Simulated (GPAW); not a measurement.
## Settings that the conductance of a Ge chain with one bond drawn out by 0.6 Å needs

Wanted: a convergence study of zero-bias transport through a Ge chain with one bond drawn out by 0.6 Å, with run times.

Program: GPAW 26.7.0. Level of theory: GPAW LCAO, PAW setups; Landauer transmission from Green's functions with principal layers (ASE), zero bias. Results are calculated unless marked as measured.

## 1. Starting point

The cell holds 10 atoms: 10 Ge. Cell: a = 9.000 Å, b = 9.000 Å, c = 24.100 Å, α = 90.0°, β = 90.0°, γ = 90.0°. Regions: left lead, 5 atoms (5 Ge); right lead, 5 atoms (5 Ge). Vacuum lies along a and b. The structure is stacked along c, and the current runs across the ab planes.

## 2. The reference run

All settings start at ordinary values; they are then varied in turn, with meshes following the cell where its length changes.

run.py reads:

```python
import json
import numpy as np
from ase import Atoms
from ase.transport.calculators import TransportCalculator
from gpaw import GPAW, FermiDirac
from gpaw.lcao.tools import get_lcao_hamiltonian
from scipy.linalg import eigh

# The junction with lead layers at both ends, along the third cell vector
device = Atoms(
    ['Ge', 'Ge', 'Ge', 'Ge', 'Ge', 'Ge', 'Ge', 'Ge', 'Ge', 'Ge'],
    positions=[
        [4.50000, 4.50000, 1.17500],
        [4.50000, 4.50000, 3.52500],
        [4.50000, 4.50000, 5.87500],
        [4.50000, 4.50000, 8.22500],
        [4.50000, 4.50000, 10.57500],
        [4.50000, 4.50000, 13.52500],
        [4.50000, 4.50000, 15.87500],
        [4.50000, 4.50000, 18.22500],
        [4.50000, 4.50000, 20.57500],
        [4.50000, 4.50000, 22.92500]],
    cell=[[9.0, 0.0, 0.0], [0.0, 9.0, 0.0], [0.0, 0.0, 24.1]],
    pbc=True)

# One principal layer of the lead: the first 3 atoms of the device
lead = Atoms(
    ['Ge', 'Ge', 'Ge'],
    positions=[
        [4.50000, 4.50000, 1.17500],
        [4.50000, 4.50000, 3.52500],
        [4.50000, 4.50000, 5.87500]],
    cell=[[9.0, 0.0, 0.0], [0.0, 9.0, 0.0], [0.0, 0.0, 7.05]],
    pbc=True)

settings = dict(mode='lcao', basis='dzp', xc='LDA', h=0.2,
                occupations=FermiDirac(0.1), maxiter=250,
                mixer=dict(beta=0.1, nmaxold=8, weight=100.0),
                convergence=dict(density=0.0001))
energies = np.arange(-3, 3 + 1e-9, 0.075)
eta = 0.0001
n1, n2 = 1, 1
# k and -k transmit alike, so half of the mesh across the current serves
mesh = [(i, j) for i in range(n1) for j in range(n2) if (i, j) <= (-i % n1, -j % n2)]
weights = np.array([1 if (i, j) == (-i % n1, -j % n2) else 2 for i, j in mesh]) / (n1 * n2)

# [... helper functions left out ...]
fermi_lead = ground_state(lead, (1, 1, 16), 'lead.txt')
fermi_device = ground_state(device, (1, 1, 3), 'device.txt')
# [... loop over the mesh left out, but for ...]
        # Shift the lead onto the potential of the device's first layer
        shift = ((H[:, 0, 0] - H0[:, 0, 0]) / S0[0, 0]).real.mean()
# [...]
kT = 8.617333e-5 * 200
bias = [0.1, 0.2, 0.5, 1.0, 1.5, 2.0]
# [... integrals and printing left out ...]
```

Launch:

```sh
$ OMP_NUM_THREADS=1 OPENBLAS_NUM_THREADS=1 python run.py
```

Output:

```text
basis functions: device 130, principal layer 39
Fermi level: lead -3.7682 eV, device -3.7565 eV; lead shifted by -0.0038 eV
largest coupling past the next layer 9.55e-06 eV, largest misfit of the first layer 0.081 eV
  E-E_F (eV)   T (one spin)  [channel counts left out]
    -3.000    5.7965e-01
    -2.925    6.1853e-01
    -2.850    6.3786e-01
    -2.775    6.5025e-01
    -2.700    6.5943e-01
    -2.625    6.6689e-01
    -2.550    6.7330e-01
    -2.475    6.7904e-01
    -2.400    6.8428e-01
    -2.325    6.8917e-01
    -2.250    6.9376e-01
    -2.175    6.9812e-01
    -2.100    7.0227e-01
    -2.025    7.0624e-01
    -1.950    7.1005e-01
    -1.875    7.1371e-01
[...]
2.475    1.9982e+00
     2.550    1.9959e+00
     2.625    1.9922e+00
     2.700    1.9873e+00
     2.775    1.9809e+00
     2.850    1.9730e+00
     2.925    1.9635e+00
     3.000    1.9523e+00
conductance at 200 K: 2.2359 G0 a cell; thermopower -0.3075 uV/K
current from the zero-bias T(E) at 0.1 V: 17.313 uA
current from the zero-bias T(E) at 0.2 V: 34.563 uA
current from the zero-bias T(E) at 0.5 V: 85.335 uA
current from the zero-bias T(E) at 1.0 V: 163.89 uA
current from the zero-bias T(E) at 1.5 V: 233.33 uA
current from the zero-bias T(E) at 2.0 V: 294.3 uA
```

The job ended after 22 s (1 thread of Intel Xeon 6975P-C (Granite Rapids), shared host; peak memory 0.78 GiB).

This step gave:

| Property | Result |
| --- | --- |
| conductance | 2.236 G₀ |
| largest coupling past the next principal layer | 9.55e-6 eV |
| largest misfit of the first principal layer | 0.08105 eV |
| shift that aligns the lead | -0.003846 eV |
| basis functions of the junction | 130 |
| basis functions of a principal layer | 39 |
| transmission at the Fermi level (one spin) | 2.239 |

One spin. Table of transmission, zone mean by energy, zero at the Fermi level:

```
energy (eV)  transmission, zone mean
    -3.0000                    0.580
    -2.7750                    0.650
    -2.4750                    0.679
    -2.2500                    0.694
    -2.0250                    0.706
    -1.7250                    0.721
    -1.5000                    0.730
    -1.2750                    0.739
    -0.9750                     1.03
    -0.7500                     1.41
    -0.5250                     1.71
    -0.2250                     2.12
     0.0000                     2.24
     0.0750                     2.24
     0.2250                     2.20
     0.5250                     2.05
     0.7500                     1.96
     0.9750                     1.91
     1.2750                     1.91
     1.5000                     1.93
     1.7250                     1.95
     2.0250                     1.99
     2.2500                     2.00
     2.4750                     2.00
     2.7750                     1.98
     3.0000                     1.95
```

Not self-consistent under bias; the bias window is split evenly. The current through one cell, from the zero-bias transmission by bias:

| bias (V) | current through one cell, from the zero-bias transmission (μA) |
| --- | --- |
| 0.100 | 17.3 |
| 0.200 | 34.6 |
| 0.500 | 85.3 |
| 1.000 | 164 |
| 1.500 | 233 |
| 2.000 | 294 |

Couplings past the next layer reach 9.5e-6 eV, small enough to drop; the matrix elements of the cell's first layer differ from the bulk lead's by up to 0.081 eV. That layer keeps its own values in the calculation, and only beyond it is the lead taken as perfect. The Fermi levels of lead and junction count from different zeros of potential, one for each periodic cell; with both set to zero, the small remaining shift is what aligns them. By hand: G = 2.236 × 77.48 μS = 173 μS, a resistance of 5.77 kΩ; at 0.1 V a linear junction would pass 17.3 μA, and the integral over the bias window gives 17.3 μA.

## 3. Varying the grid spacing

The real-space grid carries density and potential; a coarse one breaks translation symmetry along the lead and scatters electrons that should pass.

Edit run.py of step 2 so:

```diff
@@ -35,3 +35,3 @@
 
-settings = dict(mode='lcao', basis='dzp', xc='LDA', h=0.2,
+settings = dict(mode='lcao', basis='dzp', xc='LDA', h=0.3,
                 occupations=FermiDirac(0.1), maxiter=250,
```

Output:

```text
basis functions: device 130, principal layer 39
Fermi level: lead -3.7692 eV, device -3.7570 eV; lead shifted by -0.0027 eV
largest coupling past the next layer 9.52e-06 eV, largest misfit of the first layer 0.084 eV
  E-E_F (eV)   T (one spin)  [channel counts left out]
    -3.000    5.6519e-01
    -2.925    6.1141e-01
    -2.850    6.3333e-01
    -2.775    6.4695e-01
    -2.700    6.5681e-01
    -2.625    6.6469e-01
    -2.550    6.7138e-01
    -2.475    6.7730e-01
    -2.400    6.8269e-01
    -2.325    6.8767e-01
    -2.250    6.9234e-01
    -2.175    6.9675e-01
    -2.100    7.0095e-01
    -2.025    7.0497e-01
    -1.950    7.0882e-01
    -1.875    7.1252e-01
[...]
2.475    1.9969e+00
     2.550    1.9946e+00
     2.625    1.9909e+00
     2.700    1.9860e+00
     2.775    1.9797e+00
     2.850    1.9720e+00
     2.925    1.9627e+00
     3.000    1.9517e+00
conductance at 200 K: 2.2354 G0 a cell; thermopower -0.3121 uV/K
current from the zero-bias T(E) at 0.1 V: 17.308 uA
current from the zero-bias T(E) at 0.2 V: 34.554 uA
current from the zero-bias T(E) at 0.5 V: 85.318 uA
current from the zero-bias T(E) at 1.0 V: 163.88 uA
current from the zero-bias T(E) at 1.5 V: 233.29 uA
current from the zero-bias T(E) at 2.0 V: 294.21 uA
```

Elapsed: 10 s, on 1 thread; peak memory 0.3 GiB.

This step gave:

| Property | Result |
| --- | --- |
| conductance | 2.235 G₀ |
| largest coupling past the next principal layer | 9.52e-6 eV |
| largest misfit of the first principal layer | 0.08428 eV |
| shift that aligns the lead | -0.002682 eV |
| transmission at the Fermi level (one spin) | 2.238 |

One spin. Table of transmission, zone mean by energy, zero at the Fermi level:

```csv
energy (eV),"transmission, zone mean"
-3.00,0.565
-2.85,0.633
-2.70,0.657
-2.55,0.671
-2.33,0.688
-2.17,0.697
-2.02,0.705
-1.88,0.713
-1.73,0.720
-1.57,0.726
-1.35,0.735
-1.20,0.741
-1.05,0.843
-0.90,1.19
-0.75,1.41
-0.60,1.60
-0.38,1.93
-0.23,2.12
-0.07,2.22
0.00,2.24
0.07,2.24
0.23,2.20
0.38,2.13
0.60,2.02
0.75,1.96
0.90,1.92
1.05,1.90
1.20,1.90
1.35,1.91
1.57,1.93
1.73,1.95
1.88,1.97
2.02,1.98
2.17,1.99
2.33,2.00
2.55,1.99
2.70,1.99
2.85,1.97
3.00,1.95
```

Not self-consistent under bias; the bias window is split evenly. The current through one cell, from the zero-bias transmission by bias:

```
bias (V)  current through one cell, from the zero-bias transmission (μA)
   0.100                                                            17.3
   0.200                                                            34.6
   0.500                                                            85.3
   1.000                                                             164
   1.500                                                             233
   2.000                                                             294
```

The conductance equals that of the base run to 0.2 %.

## 4. Varying the grid spacing

Edit run.py of step 3 so:

```diff
@@ -35,3 +35,3 @@
 
-settings = dict(mode='lcao', basis='dzp', xc='LDA', h=0.3,
+settings = dict(mode='lcao', basis='dzp', xc='LDA', h=0.26,
                 occupations=FermiDirac(0.1), maxiter=250,
```

Output:

```text
basis functions: device 130, principal layer 39
Fermi level: lead -3.7683 eV, device -3.7570 eV; lead shifted by -0.0032 eV
largest coupling past the next layer 9.54e-06 eV, largest misfit of the first layer 0.082 eV
  E-E_F (eV)   T (one spin)  [channel counts left out]
    -3.000    5.7735e-01
    -2.925    6.1793e-01
    -2.850    6.3784e-01
    -2.775    6.5047e-01
    -2.700    6.5976e-01
    -2.625    6.6724e-01
    -2.550    6.7365e-01
    -2.475    6.7934e-01
    -2.400    6.8453e-01
    -2.325    6.8934e-01
    -2.250    6.9386e-01
    -2.175    6.9813e-01
    -2.100    7.0220e-01
    -2.025    7.0609e-01
    -1.950    7.0982e-01
    -1.875    7.1340e-01
[...]
2.475    1.9990e+00
     2.550    1.9963e+00
     2.625    1.9924e+00
     2.700    1.9872e+00
     2.775    1.9807e+00
     2.850    1.9727e+00
     2.925    1.9631e+00
     3.000    1.9518e+00
conductance at 200 K: 2.2355 G0 a cell; thermopower -0.3124 uV/K
current from the zero-bias T(E) at 0.1 V: 17.309 uA
current from the zero-bias T(E) at 0.2 V: 34.557 uA
current from the zero-bias T(E) at 0.5 V: 85.319 uA
current from the zero-bias T(E) at 1.0 V: 163.87 uA
current from the zero-bias T(E) at 1.5 V: 233.3 uA
current from the zero-bias T(E) at 2.0 V: 294.24 uA
```

Elapsed: 13 s, on 1 thread; peak memory 0.46 GiB.

This step gave:

```
conductance                                    : 2.236 G₀
largest coupling past the next principal layer : 9.54e-6 eV
largest misfit of the first principal layer    : 0.08167 eV
shift that aligns the lead                     : -0.003244 eV
transmission at the Fermi level (one spin)     : 2.239
```

One spin. Table of transmission, zone mean by energy, zero at the Fermi level:

| energy (eV) | transmission, zone mean |
| --- | --- |
| -3.0000 | 0.577 |
| -2.7750 | 0.650 |
| -2.4750 | 0.679 |
| -2.2500 | 0.694 |
| -2.0250 | 0.706 |
| -1.7250 | 0.720 |
| -1.5000 | 0.730 |
| -1.2750 | 0.738 |
| -0.9750 | 1.03 |
| -0.7500 | 1.41 |
| -0.5250 | 1.71 |
| -0.2250 | 2.12 |
| 0.0000 | 2.24 |
| 0.0750 | 2.24 |
| 0.2250 | 2.20 |
| 0.5250 | 2.05 |
| 0.7500 | 1.96 |
| 0.9750 | 1.91 |
| 1.2750 | 1.91 |
| 1.5000 | 1.93 |
| 1.7250 | 1.95 |
| 2.0250 | 1.98 |
| 2.2500 | 2.00 |
| 2.4750 | 2.00 |
| 2.7750 | 1.98 |
| 3.0000 | 1.95 |

Not self-consistent under bias; the bias window is split evenly. Current through one cell, from the zero-bias transmission against bias:

| bias (V) | current through one cell, from the zero-bias transmission (μA) |
| --- | --- |
| 0.100 | 17.3 |
| 0.200 | 34.6 |
| 0.500 | 85.3 |
| 1.000 | 164 |
| 1.500 | 233 |
| 2.000 | 294 |

The conductance equals that of the base run to 0.2 %.

## 5. Varying the grid spacing

Edit run.py of step 4 so:

```diff
@@ -35,3 +35,3 @@
 
-settings = dict(mode='lcao', basis='dzp', xc='LDA', h=0.26,
+settings = dict(mode='lcao', basis='dzp', xc='LDA', h=0.22,
                 occupations=FermiDirac(0.1), maxiter=250,
```

Output:

```text
basis functions: device 130, principal layer 39
Fermi level: lead -3.7682 eV, device -3.7565 eV; lead shifted by -0.0037 eV
largest coupling past the next layer 9.54e-06 eV, largest misfit of the first layer 0.081 eV
  E-E_F (eV)   T (one spin)  [channel counts left out]
    -3.000    5.7905e-01
    -2.925    6.1834e-01
    -2.850    6.3780e-01
[...]
2.925    1.9636e+00
     3.000    1.9523e+00
conductance at 200 K: 2.236 G0 a cell; thermopower -0.3083 uV/K
current from the zero-bias T(E) at 0.1 V: 17.313 uA
current from the zero-bias T(E) at 0.2 V: 34.564 uA
current from the zero-bias T(E) at 0.5 V: 85.337 uA
current from the zero-bias T(E) at 1.0 V: 163.9 uA
current from the zero-bias T(E) at 1.5 V: 233.34 uA
current from the zero-bias T(E) at 2.0 V: 294.3 uA
```

Elapsed: 16 s, on 1 thread; peak memory 0.61 GiB.

One spin. The transmission, zone mean by energy, zero at the Fermi level:

```csv
energy (eV),"transmission, zone mean"
-3.00,0.579
-2.85,0.638
-2.70,0.659
-2.55,0.673
-2.33,0.689
-2.17,0.698
-2.02,0.706
-1.88,0.714
-1.73,0.721
-1.57,0.727
-1.35,0.736
-1.20,0.742
-1.05,0.840
-0.90,1.20
-0.75,1.41
-0.60,1.61
-0.38,1.93
-0.23,2.12
-0.07,2.22
0.00,2.24
0.07,2.24
0.23,2.20
0.38,2.13
0.60,2.02
0.75,1.96
0.90,1.92
1.05,1.90
1.20,1.90
1.35,1.91
1.57,1.94
1.73,1.95
1.88,1.97
2.02,1.98
2.17,1.98
2.33,2.00
2.55,2.00
2.70,1.99
2.85,1.97
3.00,1.95
```

The conductance equals that of the base run to 0.2 %.

## 6. Varying the grid spacing

Edit run.py of step 5 so:

```diff
@@ -35,3 +35,3 @@
 
-settings = dict(mode='lcao', basis='dzp', xc='LDA', h=0.22,
+settings = dict(mode='lcao', basis='dzp', xc='LDA', h=0.16,
                 occupations=FermiDirac(0.1), maxiter=250,
```

Output:

```text
basis functions: device 130, principal layer 39
Fermi level: lead -3.7680 eV, device -3.7564 eV; lead shifted by -0.0037 eV
largest coupling past the next layer 9.55e-06 eV, largest misfit of the first layer 0.081 eV
  E-E_F (eV)   T (one spin)  [channel counts left out]
    -3.000    5.8079e-01
    -2.925    6.1922e-01
    -2.850    6.3837e-01
[...]
2.925    1.9634e+00
     3.000    1.9522e+00
conductance at 200 K: 2.2361 G0 a cell; thermopower -0.3072 uV/K
current from the zero-bias T(E) at 0.1 V: 17.314 uA
current from the zero-bias T(E) at 0.2 V: 34.565 uA
current from the zero-bias T(E) at 0.5 V: 85.34 uA
current from the zero-bias T(E) at 1.0 V: 163.9 uA
current from the zero-bias T(E) at 1.5 V: 233.35 uA
current from the zero-bias T(E) at 2.0 V: 294.31 uA
```

Elapsed: 49 s, on 1 thread; peak memory 1.4 GiB.

The conductance equals that of the base run to 0.2 %.

## 7. Varying the grid spacing

Edit run.py of step 6 so:

```diff
@@ -35,3 +35,3 @@
 
-settings = dict(mode='lcao', basis='dzp', xc='LDA', h=0.16,
+settings = dict(mode='lcao', basis='dzp', xc='LDA', h=0.14,
                 occupations=FermiDirac(0.1), maxiter=250,
```

Output:

```text
basis functions: device 130, principal layer 39
Fermi level: lead -3.7680 eV, device -3.7564 eV; lead shifted by -0.0038 eV
largest coupling past the next layer 9.55e-06 eV, largest misfit of the first layer 0.081 eV
  E-E_F (eV)   T (one spin)  [channel counts left out]
    -3.000    5.8108e-01
    -2.925    6.1940e-01
    -2.850    6.3851e-01
[...]
2.925    1.9635e+00
     3.000    1.9522e+00
conductance at 200 K: 2.236 G0 a cell; thermopower -0.3074 uV/K
current from the zero-bias T(E) at 0.1 V: 17.313 uA
current from the zero-bias T(E) at 0.2 V: 34.565 uA
current from the zero-bias T(E) at 0.5 V: 85.339 uA
current from the zero-bias T(E) at 1.0 V: 163.9 uA
current from the zero-bias T(E) at 1.5 V: 233.35 uA
current from the zero-bias T(E) at 2.0 V: 294.31 uA
```

It took 78 s on 1 thread; peak memory 2 GiB.

One spin. The transmission, zone mean by energy, zero at the Fermi level:

```csv
energy (eV),"transmission, zone mean"
-3.00,0.581
-2.77,0.651
-2.55,0.674
-2.40,0.685
-2.17,0.698
-1.95,0.710
-1.73,0.721
-1.57,0.727
-1.35,0.736
-1.12,0.745
-0.90,1.20
-0.75,1.41
-0.53,1.71
-0.30,2.03
-0.07,2.22
0.00,2.24
0.07,2.24
0.30,2.17
0.53,2.05
0.75,1.96
0.90,1.92
1.12,1.90
1.35,1.91
1.57,1.94
1.73,1.95
1.95,1.98
2.17,1.99
2.40,2.00
2.55,2.00
2.77,1.98
3.00,1.95
```

The conductance equals that of the base run to 0.2 %.

## 8. Convergence in the grid spacing

The runs and the base run on one axis.

This step: convergence of the conductance (GPAW 26.7.0).

The conductance stays at 2.24 G₀ for grid spacing from 0.14 to 0.3 Å.

[end of part 1 of 3]

[Logs are printed without paths, hosts, clocks, repeated set-up lines and the standing remarks that a program may print on its own settings, such as how far it seeks lower states.]

[Hosts, paths, dates, database ids (printed as entryN), source tags and the programs' standing remarks are cut or masked in the printed files.]
